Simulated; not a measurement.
**Photoemission of Si(111) with OH**

Aim: core-level components, unfolded bands and work function of Si(111) with OH.

Program: an electronic-structure code. Level of theory: DFT, PBE, plane-wave PAW, scalar-relativistic; PAW set soft_1, in the first sound run; inputs show where later runs differ. Results are calculated unless marked as measured.

## 1. Set-up

The cell holds 36 atoms: 8 H, 4 O and 24 Si. Cell: a = 7.679 Å, b = 7.679 Å, c = 24.634 Å, α = 90.0°, β = 90.0°, γ = 60.0°. It derives from Si. How the cell was made: terminated face; group: OH; share of top atoms: 1; rest: H; oxygen in back bonds: 0; lower face: H. Regions: ad, 8 atoms (4 O and 4 H); L1, 4 atoms (4 Si); L2, 4 atoms (4 Si); L3, 4 atoms (4 Si); mid, 4 atoms (4 Si); rest, 12 atoms (8 Si and 4 H). Vacuum lies along c.

## 2. Relaxation

Levels and vacuum steps follow bond lengths, so the atoms are relaxed first. 12 atoms are held to stand for the bulk. A dipole correction cancels the field between unlike faces.

input.yaml reads:

```yaml
crystal:
  lattice:
    - [7.6791796437, 0.0, 0.0]
    - [3.8395898218, 6.6503646517, 0.0]
    - [0.0, 0.0, 24.6337769138]
  atoms:
    - { symbol: H, position: [0.114595574, 0.0, 0.715837323] }
    - { symbol: H, position: [0.614595574, 0.0, 0.715837323] }
    - { symbol: H, position: [0.114595574, 0.5, 0.715837323] }
    - { symbol: H, position: [0.614595574, 0.5, 0.715837323] }
    - { symbol: O, position: [0.0, 0.0, 0.699599455] }
    - { symbol: O, position: [0.5, 0.0, 0.699599455] }
    - { symbol: O, position: [0.0, 0.5, 0.699599455] }
    - { symbol: O, position: [0.5, 0.5, 0.699599455] }
    - { symbol: Si, position: [0.0, 0.0, 0.629776626] }
    - { symbol: Si, position: [0.5, 0.0, 0.629776626] }
    - { symbol: Si, position: [0.0, 0.5, 0.629776626] }
    - { symbol: Si, position: [0.5, 0.5, 0.629776626] }
    - { symbol: Si, position: [0.833333333, 0.333333333, 0.597960434] }
    - { symbol: Si, position: [0.333333333, 0.333333333, 0.597960434] }
    - { symbol: Si, position: [0.833333333, 0.833333333, 0.597960434] }
    - { symbol: Si, position: [0.333333333, 0.833333333, 0.597960434] }
    - { symbol: Si, position: [0.833333333, 0.333333333, 0.502511856] }
    - { symbol: Si, position: [0.333333333, 0.333333333, 0.502511856] }
    - { symbol: Si, position: [0.833333333, 0.833333333, 0.502511856] }
    - { symbol: Si, position: [0.333333333, 0.833333333, 0.502511856] }
    - { symbol: Si, position: [0.166666667, 0.166666667, 0.470695663] }
    - { symbol: Si, position: [0.666666667, 0.166666667, 0.470695663] }
    - { symbol: Si, position: [0.166666667, 0.666666667, 0.470695663] }
    - { symbol: Si, position: [0.666666667, 0.666666667, 0.470695663] }
    - { symbol: Si, position: [0.166666667, 0.166666667, 0.375247085] }
    - { symbol: Si, position: [0.666666667, 0.166666667, 0.375247085] }
    - { symbol: Si, position: [0.166666667, 0.666666667, 0.375247085] }
    - { symbol: Si, position: [0.666666667, 0.666666667, 0.375247085] }
    - { symbol: Si, position: [0.0, 0.0, 0.343430893] }
    - { symbol: Si, position: [0.5, 0.0, 0.343430893] }
    - { symbol: Si, position: [0.0, 0.5, 0.343430893] }
    - { symbol: Si, position: [0.5, 0.5, 0.343430893] }
    - { symbol: H, position: [0.0, 0.0, 0.284162677] }
    - { symbol: H, position: [0.5, 0.0, 0.284162677] }
    - { symbol: H, position: [0.0, 0.5, 0.284162677] }
    - { symbol: H, position: [0.5, 0.5, 0.284162677] }
kpoints:
  mp_grid: { grid: [3, 3, 1] }
scf:
  occupations: { method: fermi_dirac, width: 0.02 }
  n_extra_bands: 25
hamiltonian:
  xc: pbe
  pseudopotentials: { kind: paw, paw: { folder: soft_1 } }
output:
  forces: true
  write_potential: true
  volumetric_format: []
efield:
  axis: 3
  dipole_correction: true
relax:
  f_tol: 0.03
  max_steps: 70
  constraints: [{ sites: [24, 25, 26, 27, 28, 29, 30, 31, 32, 33, 34, 35] }]
```

On the command line:

```console
> dft run input.yaml --threads 4 --pin off --max-ram 11264MiB --backend cpu --events-out ev --progress --plain --runs-dir out
```

Numbers of over 12 decimals in the logs are rounded to 6 here.

The program printed:

```text
scf.n_extra_bands = 25 over 64 filled bands (N_el = 128.0): the run solves 89 bands
Engine: dft, x86_64-unknown-linux-gnu
Pseudopotentials: kind: paw
Pseudopotential: H, paw, valence charge 1, recommended cutoff 420 eV (normal), soft_1/H.paw
Pseudopotential: O, paw, valence charge 6, recommended cutoff 420 eV (normal), soft_1/O.paw
Pseudopotential: Si, paw, valence charge 4, recommended cutoff 420 eV (normal), soft_1/Si.paw
Functional definition: PBE
  parameter kappa = 0.804
  parameter beta = 0.066725
  exchange = pbe_x(kappa = kappa, mu = beta*pi^2/3)
  correlation = pbe_c(beta = beta)
Crystal: 36 atoms, lattice volume = 1258.031 Å³
Basis set: ecut = 420 eV, 24545 PW (Γ), exchange–correlation on 108×108×360 points (8 copies of the dense FFT grid, shifted against one another)
Bands: 89, of which v1, the nominal top of the filled ones, is band 64 counted from 1 (63 counted from 0)
Symmetry: 4 space group operations
Space group: P1 (ITA 1), of the structure as read, at distance tolerance 1.1e-4 Å
k-points: 5 of 9 (time reversal used)
Non-local potential: H, projectors of the file, l = 0: 2, l = 1: 1
Non-local potential: O, projectors of the file, l = 0: 2, l = 1: 2, l = 2: 1
Non-local potential: Si, projectors of the file, l = 0: 2, l = 1: 2, l = 2: 1
PAW form: soft (Blöchl's): semilocal exchange-correlation on the pseudo side does not see the compensation charge
PAW one-centre angular grid: H, 110 points (default); XC on 64 Gauss nodes
PAW one-centre angular grid: O, 110 points (default); XC on 64 Gauss nodes
PAW one-centre angular grid: Si, 110 points (default); XC on 64 Gauss nodes
Initial density: superposition of atomic densities (neutral atoms: chi_scale 0, normalization atom)
Initial wavefunctions: pseudopotential atomic-orbital guess
Functional: x = pbe(κ = 0.804, μ = 0.219515), c = pbe(β = 0.066725)
SCF iter   1: F=—  HF=-17667.059652 eV  |F-HF|=—  |Δ(HF+E_count)|=         —  Δρ=5.45e-2  dr2=3.58e1  ethr=3.10e-3  p=-0.000 e·Å  D=-1.01e-7 V/Å  ΔV_dip=0.00 eV  dr2_dipole=1.22e-1  V_vac-E_F(+/−)=6.27/6.27 eV  ⟨swp⟩=10.2  Hψ=2841  notcnv=0  defer=12
efield: sawtooth ramp at fractional position 0.9500 (placed from the atoms, in the widest stretch of the axis that holds none; the zero of the levels goes with the place), width 0.1000; the density the first Hamiltonian is built on has a dipole p = -0.000 e·Å; the dipole correction subtracts the counter field D = -1.01e-7 V/Å, which shifts the + side's vacuum level by +0.00 eV against the − side's; the planar-averaged density in the ramp window peaks in size at 1.7e-6 e/Å³
preconditioner: auto → Resta (q_TF=auto, 1.864 Å⁻¹)  ε∞=2.8  [insulator: Δε(μ)=1.299 eV  Ē_g=8.609 eV  σ=0.020 eV  W_gap=1.00  n_scr=134 (ndim 8)  ℏωp=11.5 eV  f_vac=0.470  D(μ)=0.00/eV (n_scr^D=0)  ε∞_Penn≈2.8  vacuum switching on, ρ_ref=5.4e-3 e/Å³]
SCF iter   2: F=—  HF=-17658.871851 eV  |F-HF|=—  |Δ(HF+E_count)|=    8.19e0  Δρ=2.74e-2  dr2=7.56e0  ethr=3.10e-3  p=-0.230 e·Å  D=-3.31e-2 V/Å  ΔV_dip=0.82 eV  dr2_dipole=3.04e-1  V_vac-E_F(+/−)=6.17/5.36 eV  ⟨swp⟩=3.8  Hψ=1182  notcnv=0  defer=91
SCF iter   3: F=—  HF=-17657.686113 eV  |F-HF|=—  |Δ(HF+E_count)|=    1.19e0  Δρ=1.17e-2  dr2=2.35e0  ethr=3.10e-3  p=0.138 e·Å  D=1.99e-2 V/Å  ΔV_dip=-0.49 eV  dr2_dipole=2.92e-1  V_vac-E_F(+/−)=4.69/5.18 eV  ⟨swp⟩=3.0  Hψ=898  notcnv=0  defer=90
SCF iter   4: F=—  HF=-17657.344478 eV  |F-HF|=—  |Δ(HF+E_count)|=   3.42e-1  Δρ=2.66e-3  dr2=7.60e-1  ethr=1.83e-3  p=-0.297 e·Å  D=-4.28e-2 V/Å  ΔV_dip=1.05 eV  dr2_dipole=3.49e-1  V_vac-E_F(+/−)=4.89/3.84 eV  ⟨swp⟩=4.2  Hψ=1009  notcnv=0  defer=84
SCF iter   5: F=—  HF=-17657.241756 eV  |F-HF|=—  |Δ(HF+E_count)|=   1.03e-1  Δρ=1.39e-3  dr2=2.56e-2  ethr=5.94e-4  p=-0.059 e·Å  D=-8.42e-3 V/Å  ΔV_dip=0.21 eV  dr2_dipole=9.05e-4  V_vac-E_F(+/−)=4.43/4.22 eV  ⟨swp⟩=4.0  Hψ=776  notcnv=0  defer=80
SCF iter   6: F=—  HF=-17657.251372 eV  |F-HF|=—  |Δ(HF+E_count)|=   9.62e-3  Δρ=6.04e-4  dr2=4.86e-3  ethr=2.00e-5  p=-0.075 e·Å  D=-1.07e-2 V/Å  ΔV_dip=0.26 eV  dr2_dipole=2.78e-5  V_vac-E_F(+/−)=4.36/4.09 eV  ⟨swp⟩=3.2  Hψ=703  notcnv=0  defer=80
SCF iter   7: F=—  HF=-17657.254671 eV  |F-HF|=—  |Δ(HF+E_count)|=   3.30e-3  Δρ=1.45e-4  dr2=7.17e-4  ethr=3.80e-6  p=-0.066 e·Å  D=-9.54e-3 V/Å  ΔV_dip=0.24 eV  dr2_dipole=6.18e-5  V_vac-E_F(+/−)=4.31/4.08 eV  ⟨swp⟩=2.0  Hψ=741  notcnv=0  defer=80
SCF iter   8: F=—  HF=-17657.254715 eV  |F-HF|=—  |Δ(HF+E_count)|=   4.36e-5  Δρ=4.74e-5  dr2=2.90e-5  ethr=5.60e-7  p=-0.070 e·Å  D=-1.01e-2 V/Å  ΔV_dip=0.25 eV  dr2_dipole=5.50e-9  V_vac-E_F(+/−)=4.31/4.06 eV  ⟨swp⟩=2.0  Hψ=541  notcnv=0  defer=80
SCF iter   9: F=-17657.254737 eV  HF=-17657.254735 eV  |F-HF|=1.82e-6  |Δ(HF+E_count)|=   2.01e-5  Δρ=1.24e-5  dr2=1.77e-6  ethr=1.76e-8  p=-0.070 e·Å  D=-1.01e-2 V/Å  ΔV_dip=0.25 eV  dr2_dipole=1.15e-8  V_vac-E_F(+/−)=4.31/4.06 eV  ⟨swp⟩=13.0  Hψ=4476  notcnv=0
SCF 1 converged in 9 iterations: F = -17657.254737 eV  dr2 = 1.77e-6
  greatest PAW one-centre occupation: 0.863 electrons in one spin orbital (limit 2), on the O atom at site 7 (counted from 0), in its partial waves of l = 0
relax step   1: F+E_penalty+E_count = -17657.25473677 eV  Δ(F+E_penalty+E_count) = +0.000e0 eV  max|allowed force component| = 8.885e-1 eV/Å  Δτ_max = 0.0000 Å  (9 SCF iters, dr2 threshold 2.25e-5 eV, accepted)
Initial density: handed on by an earlier stage of this run
Initial wavefunctions: those handed on with the density
iter 1 solved again at ethr=6.00e-4 eV; its pass at ethr=3.10e-3 eV (dr2=7.68e-1 eV) is discarded
SCF iter   1: F=—  HF=-17657.476798 eV  |F-HF|=—  |Δ(HF+E_count)|=         —  Δρ=1.15e-2  dr2=7.67e-1  ethr=6.00e-4  p=-0.070 e·Å  D=-1.01e-2 V/Å  ΔV_dip=0.25 eV  dr2_dipole=3.74e-3  V_vac-E_F(+/−)=4.30/4.05 eV  ⟨swp⟩=1.8  Hψ=2036  notcnv=0  defer=68
efield: sawtooth ramp at fractional position 0.9500 (handed on by an earlier solve), width 0.1000; the density the first Hamiltonian is built on has a dipole p = -0.070 e·Å; the dipole correction subtracts the counter field D = -1.01e-2 V/Å, which shifts the + side's vacuum level by +0.25 eV against the − side's; the planar-averaged density in the ramp window peaks in size at 3.4e-6 e/Å³
preconditioner: auto → Resta (q_TF=auto, 1.864 Å⁻¹)  ε∞=3.0  [insulator: Δε(μ)=0.932 eV  Ē_g=8.013 eV  σ=0.020 eV  W_gap=1.00  n_scr=134 (ndim 8)  ℏωp=11.5 eV  f_vac=0.498  D(μ)=0.00/eV (n_scr^D=0)  ε∞_Penn≈3.0  vacuum switching on, ρ_ref=4.7e-3 e/Å³]
[...]
SCF iter   3: F=-17657.412342 eV  HF=-17657.412342 eV  |F-HF|=2.85e-8  |Δ(HF+E_count)|=   3.80e-8  Δρ=2.03e-6  dr2=4.77e-8  ethr=7.81e-11  p=0.054 e·Å  D=7.73e-3 V/Å  ΔV_dip=-0.19 eV  dr2_dipole=3.93e-9  V_vac-E_F(+/−)=3.84/4.03 eV  ⟨swp⟩=9.0  Hψ=3320  notcnv=0
SCF 10 converged in 3 iterations: F = -17657.412342 eV  dr2 = 4.77e-8
relax step  10: F+E_penalty+E_count = -17657.41234156 eV  Δ(F+E_penalty+E_count) = -1.186e-6 eV  max|allowed force component| = 1.679e-2 eV/Å  Δτ_max = 0.0000 Å  (3 SCF iters, accepted)
NSCF: frozen V_eff on 5 k-points
the band table was solved once a step of the walk had ended and its energy, with any forces and stress, was formed, with the checks that follow a solve (3081 applications of the Hamiltonian). They found nothing against the state; the energy, forces and stress were not computed again (output.eigenvalues in the input reference)
WARN: The output density's exchange-correlation potential varies sharply where the density is thin. Do not read a vacuum level from v_tot or v_xc, or from such a field of the output density. On a cell that repeats whose density bears no net charge and no dipole along the vacuum's axis use v_es (v_loc + v_h of the components); under efield.dipole_correction with no amplitude use v_es + v_field, which holds any externa [...]
SCF converged after 3 iterations
Free energy (F): -17657.412342 eV
Harris-Foulkes:  -17657.412342 eV  (|F-HF|=2.85e-8)
Internal energy: -17657.412342 eV  (E = F + TS)
E sigma→0 (E₀):  -17657.412342 eV
Fermi energy:    0.511160 eV
Dipole field:    D = 0.007699 V/Å  (p = 0.053523 e·Å, saw-weighted, corrected)
Work function:   Φ+ = 3.8371 eV   Φ− = 4.0267 eV
Levels:          The Fermi level and band energies are counted from a zero that moves with the ramp; work functions are not
--- Per-component energies (eV) ---
  E_band       = -779.909494
  E_kinetic    = 1762.287575
  E_local      = -36471.960370  (includes V_loc(G=0)·N_el)
  E_nonlocal   = 761.876341
  E_hartree    = 17493.301018
  E_xc         = -1708.407813
  E_vxc        = -1597.232098  (∫ρ·V_xc dr)
  E_paw        = -12936.100460  (= ΣΔE_a)
  E_vpaw       = -220.797377  (= ΣTr[D̂ρ^β])
  E_aug_tail   = -0.004052  (compensation charges beyond the density's cutoff)
  E_efield     = 0.000206  (sawtooth field / dipole correction)
  E_vefield    = -0.679748  (∫n·V_field dr)
  E_ewald      = 13441.595213
  E_smearing   = -0.000000  (= −TS)
  E_closure    = -0.000000  (closes the sum)
  Σ components = -17657.412342   (vs F -17657.412342, Δ=0.00e0)
--- Forces (eV/Å), atoms counted from 1 ---
  atom   1  H     -0.01678876    -0.00750695    -0.01267929
  atom   2  H     -0.01678876    -0.00750695    -0.01267929
  atom   3  H     -0.01678876    -0.00750695    -0.01267929
  atom   4  H     -0.01678876    -0.00750695    -0.01267929
  atom   5  O      0.01590679     0.00367436     0.01089602
  atom   6  O      0.01590679     0.00367436     0.01089602
  atom   7  O      0.01590679     0.00367436     0.01089602
  atom   8  O      0.01590679     0.00367436     0.01089602
  atom   9  Si    -0.00003195     0.00816056     0.00002245
  atom  10  Si    -0.00003195     0.00816056     0.00002245
  atom  11  Si    -0.00003195     0.00816056     0.00002245
  atom  12  Si    -0.00003195     0.00816056     0.00002245
  atom  13  Si    -0.00009586    -0.00301130     0.00233185
  atom  14  Si    -0.00009586    -0.00301130     0.00233185
  atom  15  Si    -0.00009586    -0.00301130     0.00233185
  atom  16  Si    -0.00009586    -0.00301130     0.00233185
  atom  17  Si    -0.00019522     0.00185522    -0.00104918
  atom  18  Si    -0.00019522     0.00185522    -0.00104918
  atom  19  Si    -0.00019522     0.00185522    -0.00104918
  atom  20  Si    -0.00019522     0.00185522    -0.00104918
  atom  21  Si    -0.00006109    -0.00093047     0.00144516
  atom  22  Si    -0.00006109    -0.00093047     0.00144516
  atom  23  Si    -0.00006109    -0.00093047     0.00144516
  atom  24  Si    -0.00006109    -0.00093047     0.00144516
  atom  25  Si     0.00094587    -0.00245220    -0.07935724
  atom  26  Si     0.00094587    -0.00245220    -0.07935724
  atom  27  Si     0.00094587    -0.00245220    -0.07935724
  atom  28  Si     0.00094587    -0.00245220    -0.07935724
  atom  29  Si    -0.00023729     0.00077807     0.84937118
  atom  30  Si    -0.00023729     0.00077807     0.84937118
  atom  31  Si    -0.00023729     0.00077807     0.84937118
  atom  32  Si    -0.00023729     0.00077807     0.84937118
  atom  33  H      0.00049828    -0.00055939    -0.77097782
  atom  34  H      0.00049828    -0.00055939    -0.77097782
  atom  35  H      0.00049828    -0.00055939    -0.77097782
  atom  36  H      0.00049828    -0.00055939    -0.77097782
  max |Σ_I F_I| component: 2.37e-4 eV/Å
--- Band table (eV; the first three rows and the last of 5) ---
  k-point 0: bands = [... 60 lower, -0.4901, -0.4300, -0.0452, 0.0549, 0.9853, 0.9864, 0.9987, 1.4645, ... 21 higher]
  k-point 1: bands = [... 60 lower, -1.3865, -1.0253, -0.9482, -0.4140, 1.1196, 1.7275, 1.7875, 1.8933, ... 21 higher]
  k-point 2: bands = [... 60 lower, -1.3901, -1.0208, -0.9450, -0.4102, 1.1216, 1.7295, 1.7894, 1.8899, ... 21 higher]
  k-point 4: bands = [... 60 lower, -1.6817, -1.3841, -1.2943, -1.2926, 2.0541, 2.1936, 2.2606, 2.2610, ... 21 higher]
--- Relaxed structure (10 steps of the walk, 10 accepted, 0 SCFs on fresh bases) ---
  F+E_penalty+E_count = -17657.41234156 eV   max|allowed force component| = 1.679e-2 eV/Å
  atoms:
    - { symbol: H, position: [0.053830, 0.050196, 0.718609] }
    - { symbol: H, position: [0.553830, 0.050196, 0.718609] }
    - { symbol: H, position: [0.053830, 0.550196, 0.718609] }
    - { symbol: H, position: [0.553830, 0.550196, 0.718609] }
    - { symbol: O, position: [-0.011801, -0.012552, 0.699681] }
    - { symbol: O, position: [0.488199, -0.012552, 0.699681] }
    - { symbol: O, position: [-0.011801, 0.487448, 0.699681] }
    - { symbol: O, position: [0.488199, 0.487448, 0.699681] }
    - { symbol: Si, position: [-0.00211192, -0.00362615, 0.631353] }
    - { symbol: Si, position: [0.497888, -0.00362615, 0.631353] }
    - { symbol: Si, position: [-0.00211192, 0.496374, 0.631353] }
    - { symbol: Si, position: [0.497888, 0.496374, 0.631353] }
    - { symbol: Si, position: [0.831649, 0.330244, 0.599434] }
    - { symbol: Si, position: [0.331649, 0.330244, 0.599434] }
    - { symbol: Si, position: [0.831649, 0.830244, 0.599434] }
    - { symbol: Si, position: [0.331649, 0.830244, 0.599434] }
    - { symbol: Si, position: [0.833680, 0.333099, 0.503424] }
    - { symbol: Si, position: [0.333680, 0.333099, 0.503424] }
    - { symbol: Si, position: [0.833680, 0.833099, 0.503424] }
    - { symbol: Si, position: [0.333680, 0.833099, 0.503424] }
    - { symbol: Si, position: [0.166994, 0.166484, 0.471052] }
    - { symbol: Si, position: [0.666994, 0.166484, 0.471052] }
    - { symbol: Si, position: [0.166994, 0.666484, 0.471052] }
    - { symbol: Si, position: [0.666994, 0.666484, 0.471052] }
    - { symbol: Si, position: [0.166666667, 0.166667, 0.375247] }
    - { symbol: Si, position: [0.666667, 0.166667, 0.375247] }
    - { symbol: Si, position: [0.166667, 0.666667, 0.375247] }
    - { symbol: Si, position: [0.666667, 0.666667, 0.375247] }
    - { symbol: Si, position: [0.0, 0.0, 0.343431] }
    - { symbol: Si, position: [0.500000, 0.0, 0.343431] }
    - { symbol: Si, position: [-2.7755575615628914e-17, 0.500000, 0.343431] }
    - { symbol: Si, position: [0.500000, 0.500000, 0.343431] }
    - { symbol: H, position: [0.0, 0.0, 0.284162677] }
    - { symbol: H, position: [0.500000, 0.0, 0.284162677] }
    - { symbol: H, position: [-2.7755575615628914e-17, 0.500000, 0.284162677] }
    - { symbol: H, position: [0.500000, 0.500000, 0.284162677] }
```

Elapsed: 3.6 min, on 4 threads of Intel Xeon at 2.50GHz (Skylake/Cascade Lake), shared host; peak memory 2.4 GiB.

The steps of the relaxation:

| step | energy less that of the first step (eV) | largest force component (eV/Å) |
| --- | --- | --- |
| 1 | 0.0000 | 0.8885 |
| 2 | -0.0520 | 0.6606 |
| 3 | -0.0849 | 0.7195 |
| 4 | -0.1240 | 0.3728 |
| 5 | -0.1448 | 0.2948 |
| 6 | -0.1571 | 0.0083 |
| 7 | -0.1571 | 0.0092 |
| 8 | -0.1572 | 0.0694 |
| 9 | -0.1576 | 0.0165 |
| 10 | -0.1576 | 0.0168 |

Forces are held to the 4 operations that the run works with; a distortion that breaks them can't arise in this run.

The atoms that moved most (Å):

| atom | dx | dy | dz | length |
| --- | --- | --- | --- | --- |
| H4 | -0.274 | 0.334 | 0.068 | 0.437 |
| H3 | -0.274 | 0.334 | 0.068 | 0.437 |
| H2 | -0.274 | 0.334 | 0.068 | 0.437 |
| H1 | -0.274 | 0.334 | 0.068 | 0.437 |
| O8 | -0.139 | -0.083 | 0.002 | 0.162 |
| O7 | -0.139 | -0.083 | 0.002 | 0.162 |
| O6 | -0.139 | -0.083 | 0.002 | 0.162 |
| O5 | -0.139 | -0.083 | 0.002 | 0.162 |

Numbers from this step:

| Quantity | Value |
| --- | --- |
| free energy | -17657.4123 eV |
| Fermi energy | 0.5112 eV |
| symmetry operations | 4 |
| gap on the k-mesh | 0.9304 eV |
| ionisation potential, upper face | 4.293 eV |
| upper vacuum level less the lowest empty level (Kohn–Sham affinity) | 3.362 eV |
| ionisation potential, lower face | 4.483 eV |

The relaxation ends 4.4 meV an atom lower, with a largest force component of 0.017 eV/Å on the free atoms.

(Continued in part 2 of 4.)

[Logs are printed without paths, hosts, clocks, repeated set-up lines and the standing remarks that a program may print on its own settings, such as how far it seeks lower states.]

[Hosts, paths, dates, database ids (printed as entryN), source tags and the programs' standing remarks are cut or masked in the printed files.]

[Maps of the electrostatic potential energy from the program leave out the sawtooth potential of an applied field or a dipole correction, so their vacuum need not be flat; work functions include it.]
